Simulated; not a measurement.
**W(100) / 5.25 Å vacuum / W(100): current against voltage**

How does W(100) / 5.25 Å vacuum / W(100) conduct as the bias rises, and where does the voltage fall?

Program: an electronic-structure code. Level of theory: plane-wave DFT, PBE, PAW files; density and current solved under bias between two reservoirs (Landauer), atoms on ideal sites. Results are calculated unless marked as measured.

### Step 1. The starting structure

The cell holds 30 atoms: 30 W. Cell: a = 3.165 Å, b = 3.165 Å, c = 63.557 Å, α = 90.0°, β = 90.0°, γ = 90.0°. It derives from W. Regions: left lead, 15 atoms (15 W); right lead, 15 atoms (15 W). Vacuum lies along c.

### Step 2. Under bias

The density is solved on a 6×6 mesh with one point along the slab's normal, since vacuum closes the cell; the transmission takes a finer 14×14 mesh, because tunnelling weighs small parts of the zone. The current is taken at 300 K, and the energy step of 0.036 eV resolves that Fermi function; the density is filled with the wider smearing of 0.1 eV, which the coarser mesh needs. The outer part of each lead acts as a reservoir.

Input file input.yaml:

```yaml
crystal:
  lattice:
    - [3.1648, 0.0, 0.0]
    - [0.0, 3.1648, 0.0]
    - [0.0, 0.0, 63.5572]
  atoms:
    - { symbol: W, position: [0.0, 0.0, 0.1101370104] }
    - { symbol: W, position: [0.5, 0.5, 0.1350342683] }
    - { symbol: W, position: [0.0, 0.0, 0.1599315262] }
    - { symbol: W, position: [0.5, 0.5, 0.1848287842] }
    - { symbol: W, position: [0.0, 0.0, 0.2097260421] }
    - { symbol: W, position: [0.5, 0.5, 0.2346233] }
    - { symbol: W, position: [0.0, 0.0, 0.2595205579] }
    - { symbol: W, position: [0.5, 0.5, 0.2844178158] }
    - { symbol: W, position: [0.0, 0.0, 0.3093150737] }
    - { symbol: W, position: [0.5, 0.5, 0.3342123316] }
    - { symbol: W, position: [0.0, 0.0, 0.3591095895] }
    - { symbol: W, position: [0.5, 0.5, 0.3840068474] }
    - { symbol: W, position: [0.0, 0.0, 0.4089041053] }
    - { symbol: W, position: [0.5, 0.5, 0.4338013632] }
    - { symbol: W, position: [0.0, 0.0, 0.4586986211] }
    - { symbol: W, position: [0.0, 0.0, 0.5413013789] }
    - { symbol: W, position: [0.5, 0.5, 0.5661986368] }
    - { symbol: W, position: [0.0, 0.0, 0.5910958947] }
    - { symbol: W, position: [0.5, 0.5, 0.6159931526] }
    - { symbol: W, position: [0.0, 0.0, 0.6408904105] }
    - { symbol: W, position: [0.5, 0.5, 0.6657876684] }
    - { symbol: W, position: [0.0, 0.0, 0.6906849263] }
    - { symbol: W, position: [0.5, 0.5, 0.7155821842] }
    - { symbol: W, position: [0.0, 0.0, 0.7404794421] }
    - { symbol: W, position: [0.5, 0.5, 0.7653767] }
    - { symbol: W, position: [0.0, 0.0, 0.7902739579] }
    - { symbol: W, position: [0.5, 0.5, 0.8151712158] }
    - { symbol: W, position: [0.0, 0.0, 0.8400684738] }
    - { symbol: W, position: [0.5, 0.5, 0.8649657317] }
    - { symbol: W, position: [0.0, 0.0, 0.8898629896] }
kpoints:
  mp_grid: { grid: [6, 6, 1] }
hamiltonian:
  xc: pbe
scf:
  occupations: { method: fermi_dirac, width: 0.1 }
  max_iter: 80
output:
  current_voltage:
    leads: [[6, 8], [21, 23]]
    bias: [0.3, 0.6, 1.0, 1.5, 2.0]
    kmesh: [14, 14]
    de: 0.036
    electrode_ends: [14, 15]
  write_potential: true
  write_density: true
  volumetric_format: npy
  elf: true
```

Started as:

```sh
$ dft run input.yaml --threads 8 --pin off --max-ram 15360MiB --backend cpu --events-out ev --progress --plain --runs-dir out
```

Numbers of over 12 decimals in the logs are rounded to 6 here.

Output:

```text
Engine: dft, aarch64-unknown-linux-gnu
Pseudopotentials: kind: paw
Pseudopotential: W, paw, valence charge 14, recommended cutoff 420 eV (normal), W.paw
Functional definition: PBE
  parameter kappa = 0.804
  parameter beta = 0.066725
  exchange = pbe_x(kappa = kappa, mu = beta*pi^2/3)
  correlation = pbe_c(beta = beta)
Crystal: 30 atoms, lattice volume = 636.586 Å³
Basis set: ecut = 420 eV, 12541 PW (Γ)
Bands: 252, of which v1, the nominal top of the filled ones, is band 210 counted from 1 (209 counted from 0)
Symmetry: 16 space group operations
Space group: P4/mmm (ITA 123), of the structure as read, at distance tolerance 8.6e-5 Å
k-points: 10 of 36
Non-local potential: W, projectors of the file, l = 0: 3, l = 1: 2, l = 2: 2, l = 3: 1
PAW form: soft (Blöchl's): semilocal exchange-correlation on the pseudo side does not see the compensation charge
PAW one-centre angular grid: W, 590 points (default); XC on 64 Gauss nodes
Initial density: superposition of atomic densities (neutral atoms: chi_scale 0, normalization atom), corrected by the library's trained network
Initial wavefunctions: pseudopotential atomic-orbital guess
Functional: x = pbe(κ = 0.804, μ = 0.219515), c = pbe(β = 0.066725)
SCF iter   1: F=—  HF=-311534.758123 eV  |F-HF|=—  |Δ(HF+E_count)|=         —  Δρ=8.41e-3  dr2=2.35e1  ethr=1.77e-3  ⟨swp⟩=7.3  Hψ=10695  notcnv=0
preconditioner: auto → LDOS  [metal: Δε(μ)=0.013 eV  Ē_g=4.836 eV  σ=0.100 eV  W_gap=0.03  n_scr=182 (ndim 8)  ℏωp=19.7 eV  f_vac=0.204  D(μ)=17.97/eV (n_scr^D=128)  β→1.0]
SCF iter   2: F=—  HF=-311534.508934 eV  |F-HF|=—  |Δ(HF+E_count)|=   2.49e-1  Δρ=3.33e-3  dr2=8.81e-1  ethr=1.77e-3  ⟨swp⟩=1.9  Hψ=3078  notcnv=0  defer=13
SCF iter   3: F=—  HF=-311534.489909 eV  |F-HF|=—  |Δ(HF+E_count)|=   1.90e-2  Δρ=1.85e-3  dr2=8.10e-2  ethr=2.10e-4  ⟨swp⟩=2.2  Hψ=3457  notcnv=0  defer=16
SCF iter   4: F=—  HF=-311534.483109 eV  |F-HF|=—  |Δ(HF+E_count)|=   6.80e-3  Δρ=4.86e-4  dr2=5.02e-3  ethr=1.93e-5  ⟨swp⟩=2.4  Hψ=3550  notcnv=0  defer=16
SCF iter   5: F=—  HF=-311534.483185 eV  |F-HF|=—  |Δ(HF+E_count)|=   7.68e-5  Δρ=1.91e-4  dr2=4.47e-4  ethr=1.19e-6  ⟨swp⟩=2.9  Hψ=3766  notcnv=0  defer=16
SCF iter   6: F=—  HF=-311534.483253 eV  |F-HF|=—  |Δ(HF+E_count)|=   6.74e-5  Δρ=6.39e-5  dr2=1.24e-4  ethr=1.06e-7  ⟨swp⟩=2.5  Hψ=3386  notcnv=0  defer=16
SCF iter   7: F=—  HF=-311534.483271 eV  |F-HF|=—  |Δ(HF+E_count)|=   1.87e-5  Δρ=2.07e-5  dr2=7.29e-6  ethr=2.95e-8  ⟨swp⟩=2.0  Hψ=3346  notcnv=0  defer=16
SCF iter   8: F=—  HF=-311534.484462 eV  |F-HF|=—  |Δ(HF+E_count)|=   1.19e-3  Δρ=8.27e-6  dr2=1.43e-6  ethr=1.73e-9  ⟨swp⟩=2.7  Hψ=3647  notcnv=0  defer=16
SCF iter   9: F=—  HF=-311534.484463 eV  |F-HF|=—  |Δ(HF+E_count)|=   7.21e-8  Δρ=4.01e-6  dr2=2.65e-7  ethr=3.41e-10  ⟨swp⟩=2.9  Hψ=3805  notcnv=0  defer=16
SCF iter  10: F=-311534.484463 eV  HF=-311534.484463 eV  |F-HF|=2.05e-8  |Δ(HF+E_count)|=   1.92e-8  Δρ=1.58e-6  dr2=4.76e-8  ethr=2.38e-11  ⟨swp⟩=9.1  Hψ=6831  notcnv=0
SCF 1 converged in 10 iterations: F = -311534.484463 eV  dr2 = 4.76e-8
  greatest PAW one-centre occupation: 1.000 electrons in one spin orbital (limit 2), on the W atom at site 29 (counted from 0), in its partial waves of l = 0
bias +0 V, iteration  1: dr2 2.54e-2 eV, mean Fermi level 15.8818 eV
bias +0 V, iteration  2: dr2 1.87e-3 eV, mean Fermi level 15.8834 eV
bias +0 V, iteration  3: dr2 3.45e-4 eV, mean Fermi level 15.8835 eV
bias +0 V, iteration  4: dr2 2.14e-5 eV, mean Fermi level 15.8839 eV
bias +0 V, iteration  5: dr2 2.24e-6 eV, mean Fermi level 15.8841 eV
bias +0 V, iteration  6: dr2 3.71e-7 eV, mean Fermi level 15.8842 eV
bias +0 V, iteration  7: dr2 6.88e-8 eV, mean Fermi level 15.8843 eV
bias +0.3 V, iteration  1: dr2 8.38e1 eV, mean Fermi level 15.8810 eV
bias +0.3 V, iteration  2: dr2 7.60e0 eV, mean Fermi level 15.8836 eV
bias +0.3 V, iteration  3: dr2 7.27e-1 eV, mean Fermi level 15.8885 eV
bias +0.3 V, iteration  4: dr2 1.39e-1 eV, mean Fermi level 15.8875 eV
bias +0.3 V, iteration  5: dr2 3.81e-2 eV, mean Fermi level 15.8877 eV
bias +0.3 V, iteration  6: dr2 6.40e-2 eV, mean Fermi level 15.8878 eV
bias +0.3 V, iteration  7: dr2 9.19e-4 eV, mean Fermi level 15.8877 eV
bias +0.3 V, iteration  8: dr2 1.15e-4 eV, mean Fermi level 15.8876 eV
bias +0.3 V, iteration  9: dr2 2.43e-4 eV, mean Fermi level 15.8875 eV
bias +0.3 V, iteration 10: dr2 3.68e-5 eV, mean Fermi level 15.8875 eV
bias +0.3 V, iteration 11: dr2 1.43e-6 eV, mean Fermi level 15.8875 eV
bias +0.3 V, iteration 12: dr2 1.72e-7 eV, mean Fermi level 15.8875 eV
bias +0.3 V, iteration 13: dr2 1.04e-8 eV, mean Fermi level 15.8875 eV
bias +0.6 V, iteration  1: dr2 3.18e-1 eV, mean Fermi level 15.8902 eV
bias +0.6 V, iteration  2: dr2 7.55e-2 eV, mean Fermi level 15.8897 eV
bias +0.6 V, iteration  3: dr2 5.25e-3 eV, mean Fermi level 15.8902 eV
bias +0.6 V, iteration  4: dr2 2.38e-4 eV, mean Fermi level 15.8901 eV
bias +0.6 V, iteration  5: dr2 1.69e-5 eV, mean Fermi level 15.8902 eV
bias +0.6 V, iteration  6: dr2 1.06e-6 eV, mean Fermi level 15.8902 eV
bias +0.6 V, iteration  7: dr2 2.42e-7 eV, mean Fermi level 15.8902 eV
bias +0.6 V, iteration  8: dr2 3.21e-8 eV, mean Fermi level 15.8902 eV
bias +1 V, iteration  1: dr2 7.26e-2 eV, mean Fermi level 15.8951 eV
bias +1 V, iteration  2: dr2 6.91e-3 eV, mean Fermi level 15.8947 eV
bias +1 V, iteration  3: dr2 1.70e-3 eV, mean Fermi level 15.8946 eV
bias +1 V, iteration  4: dr2 7.20e-5 eV, mean Fermi level 15.8944 eV
bias +1 V, iteration  5: dr2 7.63e-6 eV, mean Fermi level 15.8944 eV
bias +1 V, iteration  6: dr2 9.17e-7 eV, mean Fermi level 15.8944 eV
bias +1 V, iteration  7: dr2 2.84e-7 eV, mean Fermi level 15.8944 eV
bias +1 V, iteration  8: dr2 1.19e-7 eV, mean Fermi level 15.8943 eV
bias +1 V, iteration  9: dr2 2.70e-8 eV, mean Fermi level 15.8943 eV
bias +1.5 V, iteration  1: dr2 1.08e0 eV, mean Fermi level 15.9036 eV
bias +1.5 V, iteration  2: dr2 1.14e-1 eV, mean Fermi level 15.9002 eV
bias +1.5 V, iteration  3: dr2 2.31e-3 eV, mean Fermi level 15.9011 eV
[...]
bias +1.5 V, iteration  9: dr2 2.15e-8 eV, mean Fermi level 15.9008 eV
bias +2 V, iteration  1: dr2 3.97e-1 eV, mean Fermi level 15.9078 eV
bias +2 V, iteration  2: dr2 3.68e-1 eV, mean Fermi level 15.9067 eV
bias +2 V, iteration  3: dr2 9.21e-2 eV, mean Fermi level 15.9057 eV
bias +2 V, iteration  4: dr2 2.75e-2 eV, mean Fermi level 15.9046 eV
bias +2 V, iteration  5: dr2 5.96e-4 eV, mean Fermi level 15.9045 eV
bias +2 V, iteration  6: dr2 1.85e-4 eV, mean Fermi level 15.9044 eV
bias +2 V, iteration  7: dr2 1.07e-5 eV, mean Fermi level 15.9043 eV
bias +2 V, iteration  8: dr2 4.97e-6 eV, mean Fermi level 15.9043 eV
bias +2 V, iteration  9: dr2 4.40e-7 eV, mean Fermi level 15.9043 eV
bias +2 V, iteration 10: dr2 1.75e-7 eV, mean Fermi level 15.9043 eV
bias +2 V, iteration 11: dr2 5.10e-8 eV, mean Fermi level 15.9043 eV
transmission: 152 of 1512 steps passed
transmission: 306 of 1512 steps passed
[...]
transmission: 1656 of 1656 steps passed
WARN: The output density's exchange-correlation potential varies sharply where the density is thin. Do not read a vacuum level from v_tot or v_xc, or from such a field of the output density. On a cell that repeats whose density bears no net charge and no dipole along the vacuum's axis use v_es (v_loc + v_h of the components); under efield.dipole_correction with no amplitude use v_es + v_field, which holds any externa [...]
SCF converged after 10 iterations
Free energy (F): -311534.484463 eV
Harris-Foulkes:  -311534.484463 eV  (|F-HF|=2.05e-8)
Internal energy: -311533.823935 eV  (E = F + TS)
E sigma→0 (E₀):  -311534.154199 eV
Entropy (-TS):   -0.660527 eV (-22.018 meV/atom)
Fermi energy:    15.884191 eV
--- Per-component energies (eV) ---
  E_band       = -5229.520232
  E_kinetic    = 13480.264944
  E_local      = -529340.317898  (includes V_loc(G=0)·N_el)
  E_nonlocal   = 22.848985
  E_hartree    = 260751.626830
  E_xc         = -7995.177375
  E_vxc        = -7146.557436  (∫ρ·V_xc dr)
  E_paw        = -256874.826053  (= ΣΔE_a)
  E_vpaw       = -3749.030149  (= ΣTr[D̂ρ^β])
  E_aug_tail   = -0.001747  (compensation charges beyond the density's cutoff)
  E_ewald      = 208421.758378
  E_smearing   = -0.660527  (= −TS)
  E_closure    = 0.000000  (closes the sum)
  Σ components = -311534.484463   (vs F -311534.484463, Δ=0.00e0)
--- Band table (eV; the first three rows and the last of 10) ---
  k-point 0: bands = [... 206 lower, 15.4305, 15.5770, 15.5775, 15.5907, 15.5910, 15.6202, 15.6202, 15.6212, ... 38 higher]
  k-point 1: bands = [... 206 lower, 15.8631, 15.9853, 15.9863, 16.0062, 16.0063, 16.0068, 16.0069, 16.1187, ... 38 higher]
  k-point 2: bands = [... 206 lower, 15.5902, 15.5971, 15.5972, 15.6029, 15.8812, 15.8817, 16.0454, 16.0487, ... 38 higher]
  k-point 9: bands = [... 206 lower, 17.6674, 17.7862, 17.7862, 17.8970, 17.9596, 17.9596, 18.0242, 18.0242, ... 38 higher]
--- Current–voltage curve ---
  leads      : [6, 8] from 7.00 to 29.15 and [21, 23] from 34.40 to 56.56 Å, reservoirs outside 21.10 and 42.46
  electrodes : end at 29.15 and 34.40 Å
  density    : 386 bands, filled at a thermal energy of 1.000e-1 eV; current at 300 K
  bias (V)   current (A)   every other point   every other energy   edges, levels   drop (V)   electrons moved   misfit (meV)   iterations
        +0      0.0000e0            0.0000e0             0.0000e0        0.0000e0     +0.000            0.00e0           68.6   7
      +0.3     3.1469e-6           2.0847e-6            3.1492e-6       6.9261e-9     +0.269           2.83e-3           72.3   13
      +0.6     5.2747e-6           3.7511e-6            5.2864e-6       2.7953e-7     +0.554           7.89e-3           68.4   8
        +1     7.6504e-6           5.6189e-6            7.6103e-6       5.2266e-9     +0.934           1.33e-2           66.2   9
      +1.5     1.0446e-5           7.3081e-6            1.0436e-5       5.6017e-8     +1.387           1.83e-2           69.1   9
        +2     1.3189e-5           9.5561e-6            1.3168e-5       6.7195e-8     +1.817           2.02e-2           92.7   11
  At 0 V the conductance is 1.1091e-5 S, 1.1073e14 S/m².
```

The job ended after 28 min (8 threads of Arm Neoverse V2, shared host; peak memory 12 GiB).

Numbers from this step:

| Item | Value |
| --- | --- |
| free energy | -311534.4845 eV |
| energy at zero smearing | -311534.1542 eV |
| Fermi energy | 15.88 eV |
| conductance at 0 V | 1.11e14 S/m² |
| conductance at 0 V per cell | 0.1431 G₀ |
| current at 0.3 V | 3.15e-6 A |
| voltage drop at 0.3 V | 0.2690 V |
| current at 0.6 V | 5.27e-6 A |
| voltage drop at 0.6 V | 0.5536 V |
| current at 1 V | 7.65e-6 A |
| voltage drop at 1 V | 0.9338 V |
| current at 1.5 V | 1.04e-5 A |
| voltage drop at 1.5 V | 1.387 V |
| current at 2 V | 1.32e-5 A |
| voltage drop at 2 V | 1.817 V |
| cell area | 10.02 Å² |

Cell area 10.016 Å². Table of current through one cell, I by bias:

```csv
bias (V),"current through one cell, I (μA)"
0.000,0
0.300,3.15
0.600,5.27
1.000,7.65
1.500,10.4
2.000,13.2
```

Curves for up to five of the biases; the window between the two Fermi levels is ±V/2. Table of transmission per spin, zone mean by energy, zero at the mean Fermi level; read off at these points:

```csv
energy (eV),0 V,0.3 V,0.6 V,1.5 V,2 V
-1.20,-,-,-,-,0.0210
-1.00,-,-,-,0.0323,0.0524
-0.80,-,-,-,0.0663,0.0727
-0.60,-,-,-,0.0766,0.0790
-0.40,-,0.0813,0.0693,0.0792,0.100
-0.32,-,0.105,0.0685,0.0775,0.0980
-0.20,0.150,0.131,0.0915,0.0642,0.0805
-0.11,0.160,0.133,0.0921,0.0288,0.0862
0.00,0.139,0.130,0.104,0.0703,0.0640
0.20,0.188,0.160,0.154,0.0886,0.0685
0.25,0.219,0.169,0.143,0.0875,0.0567
0.40,-,0.197,0.161,0.149,0.101
0.43,-,0.187,0.167,0.155,0.102
0.54,-,-,0.229,0.133,0.102
0.60,-,-,-,0.132,0.0918
0.80,-,-,-,0.133,0.106
0.94,-,-,-,0.143,0.0949
1.00,-,-,-,0.109,0.104
1.20,-,-,-,-,0.0400
```

Table of open channels of the leads at 0 V, zone mean by energy, zero at the Fermi level:

```csv
energy (eV),channels left,channels right
-0.288,1.23,1.23
-0.252,1.23,1.23
-0.216,1.21,1.21
-0.180,1.21,1.21
-0.144,1.23,1.23
-0.108,1.23,1.23
-0.072,1.19,1.19
-0.036,1.21,1.21
0.000,1.23,1.23
0.036,1.28,1.28
0.072,1.23,1.23
0.108,1.28,1.28
0.144,1.52,1.52
0.180,1.64,1.64
0.216,1.56,1.56
0.252,1.60,1.60
0.288,1.64,1.64
```

Hartree potential energy less that at 0 V, planar mean against z:

```csv
z (Å),0.3 V (eV),0.6 V (eV),1 V (eV),1.5 V (eV),2 V (eV)
2.5,0.0801,0.159,0.265,0.404,0.541
5.0,0.147,0.294,0.490,0.739,0.987
7.5,0.153,0.306,0.510,0.767,1.02
10.0,0.153,0.306,0.510,0.768,1.02
12.5,0.151,0.302,0.505,0.760,1.01
15.0,0.148,0.297,0.499,0.749,0.998
17.5,0.145,0.294,0.494,0.738,0.975
20.0,0.142,0.289,0.486,0.722,0.950
22.5,0.136,0.280,0.473,0.696,0.917
25.0,0.128,0.268,0.451,0.650,0.846
27.5,0.100,0.225,0.375,0.535,0.681
30.0,0.0817,0.222,0.379,0.543,0.652
32.5,-0.0839,-0.176,-0.275,-0.366,-0.422
35.0,-0.118,-0.263,-0.454,-0.680,-0.914
37.5,-0.122,-0.268,-0.455,-0.677,-0.869
40.0,-0.126,-0.268,-0.452,-0.674,-0.860
42.5,-0.131,-0.270,-0.452,-0.673,-0.884
45.0,-0.133,-0.272,-0.457,-0.680,-0.907
47.5,-0.138,-0.280,-0.471,-0.701,-0.938
50.0,-0.143,-0.288,-0.481,-0.718,-0.964
52.5,-0.146,-0.293,-0.488,-0.730,-0.975
55.0,-0.147,-0.295,-0.490,-0.734,-0.979
57.5,-0.149,-0.298,-0.497,-0.745,-0.994
60.0,-0.103,-0.208,-0.351,-0.520,-0.691
62.5,-0.0280,-0.0574,-0.0981,-0.140,-0.185
```

Valence density in the ca plane at fractional y = 0.000, with atoms of W within 0.2 Å of it. It is the smooth field of the valence electrons, not physical close to the nuclei.

Ten even steps from '0' (0.0 e/Å³) to '9' (5.0 e/Å³), each cell a mean:
```
00279961000389941001499830001699710000000000
00124420000135410000145310000245200000000000
00000000000000000000000000000000000000000000
00000000000000000000000000000000000000000000
00000000000000000000000000000000000000000000
00012210000012110000112100000122100000000000
00148841000268730000378620001488510000000000
00289971000398951001598930001799820000000000
```
Columns run along c (16.0 Å, from fractional 0.72 to 0.97 of the cell), rows up along a (3.2 Å). Atoms in or near the plane, at fractional coordinates: W at (0.74, 0.00), W at (0.79, 0.00), W at (0.84, 0.00), W at (0.89, 0.00).

Electrostatic potential energy in the ca plane at fractional y = 0.000, with atoms of W within 0.2 Å of it. With pseudopotentials it is smooth inside the atoms' cores, unlike the true potential.

Ten even steps from '0' (-52 eV) to '9' (20 eV), each cell a mean:
```
98620026998510037997400158996200268999999999
99853368999743468998643479998633589999999999
99988889999987889999887899999888899999999999
99999999999999999999999999999999999999999999
99998899999998999999998999999998999999999999
99876678999876689999865789999766789999999999
99731147998621258998521268997411378999999999
98510026898400037997300048996200158999999999
```
Columns run along c (16.0 Å, from fractional 0.72 to 0.97 of the cell; values clipped at the 3rd and 97th percentile), rows up along a (3.2 Å). Atoms in or near the plane, at fractional coordinates: W at (0.74, 0.00), W at (0.79, 0.00), W at (0.84, 0.00), W at (0.89, 0.00).

ELF in the ca plane at fractional y = 0.000, with atoms of W within 0.2 Å of it. It is the smooth field of the valence electrons, not physical close to the nuclei.

Values, 5 rows by 16 columns, each cell a mean:
```
0.33 0.54 0.43 0.34 0.50 0.48 0.35 0.45 0.52 0.33 0.42 0.57 0.19 0.07 0.02 0.00
0.45 0.27 0.34 0.46 0.29 0.31 0.47 0.32 0.28 0.43 0.36 0.29 0.23 0.13 0.03 0.00
0.45 0.36 0.44 0.44 0.39 0.41 0.43 0.42 0.38 0.42 0.42 0.32 0.32 0.17 0.03 0.00
0.42 0.35 0.34 0.45 0.34 0.34 0.46 0.34 0.35 0.42 0.36 0.40 0.20 0.11 0.02 0.00
0.29 0.46 0.43 0.29 0.46 0.45 0.30 0.44 0.47 0.29 0.43 0.47 0.20 0.06 0.02 0.00
```
Columns run along c (16.0 Å, from fractional 0.72 to 0.97 of the cell), rows up along a (3.2 Å). Atoms in or near the plane, at fractional coordinates: W at (0.74, 0.00), W at (0.79, 0.00), W at (0.84, 0.00), W at (0.89, 0.00).

The biased cycles converged, and the potential of a lead differs from one period to the next by at most 93 meV, more than the few hundredths of an eV wanted.

By hand: at 2 V the transmission averages 0.0851 per spin between −V/2 and V/2, so I ≈ G0 T V = 7.748×10⁻⁵ S × 0.0851 × 2 V = 1.3e-5 A, against 1.3e-5 A from the program's sum.

### Step 3. Slope of the curve

This step: plane-wave DFT, PBE, PAW files; density and current solved under bias between two reservoirs (Landauer), differences of the sweep.

The dI/dV by differences by bias:

```csv
bias (V),dI/dV by differences (G0 a cell)
0.150,0.135
0.450,0.0915
0.800,0.0767
1.250,0.0722
1.750,0.0708
```

### Step 4. The same junction, with changed settings

A repeat with other settings, which the program refuses.

This step: plane-wave DFT, PBE, PAW files; density and current solved under bias between two reservoirs (Landauer), atoms on ideal sites; changed: total_charge = 1, scf.lower_state_search = "off".

Edit input.yaml of step 2 so:

```diff
@@ -43,2 +43,3 @@
   max_iter: 80
+  lower_state_search: "off"
 output:
@@ -53,2 +54,2 @@
   volumetric_format: npy
-  elf: true
+total_charge: 1
```

Output:

```text
Error: output.current_voltage with total_charge ≠ 0 — the reservoirs' mean Fermi level keeps the cell neutral, and a slab's charge has no counter charge in its vacuum; remove total_charge, or drop output.current_voltage
```

Elapsed: 0.49 s, on 8 threads; peak memory 0.032 GiB.

The input was rejected at the start.

The program's message: “Error: output.current_voltage with total_charge ≠ 0 — the reservoirs' mean Fermi level keeps the cell neutral, and a slab's charge has no counter charge in its vacuum; remove total_charge, or drop out …”

### Step 5. Outcome

```json
{
  "conductance at 0 V": "1.1e14 S/m²",
  "current density at 0.3 V": "3.14e13 A/m²",
  "current density at 0.6 V": "5.27e13 A/m²",
  "current density at 1 V": "7.64e13 A/m²",
  "current density at 1.5 V": "1.04e14 A/m²",
  "current density at 2 V": "1.32e14 A/m²",
  "voltage drop at 2 V": "1.82 V"
}
```

The junction passes 1.3e14 A/m² at 2 V and has a conductance of 1.1e14 S/m² at 0 V. With 0.14 G0 per surface cell the junction lies between tunnelling and contact. 90.8 % of the bias falls between the cuts in the two leads at 2 V, the rest at the reservoirs. I/V changes by a factor of 0.63 from 0.3 to 2 V: the curve is sublinear. I/V reads 1, 0.84, 0.73, 0.66 and 0.63 of its value at 0.3 V along the sweep, and the conductance at 0 V is 1.1 of it. At such a bias the atoms are still frozen at their places and the functional is that of the ground state; both are approximations. The leads' potential fails to repeat by up to 93 meV, more than the few hundredths of an eV wanted. On every other k-point the current differs by up to 34 % (at 0.3 V), so the mesh isn't converged. Spin-orbit coupling is left out, which matters for W.

[Logs are printed without paths, hosts, clocks, repeated set-up lines and the standing remarks that a program may print on its own settings, such as how far it seeks lower states.]

[Hosts, paths, dates, database ids (printed as entryN), source tags and the programs' standing remarks are cut or masked in the printed files.]
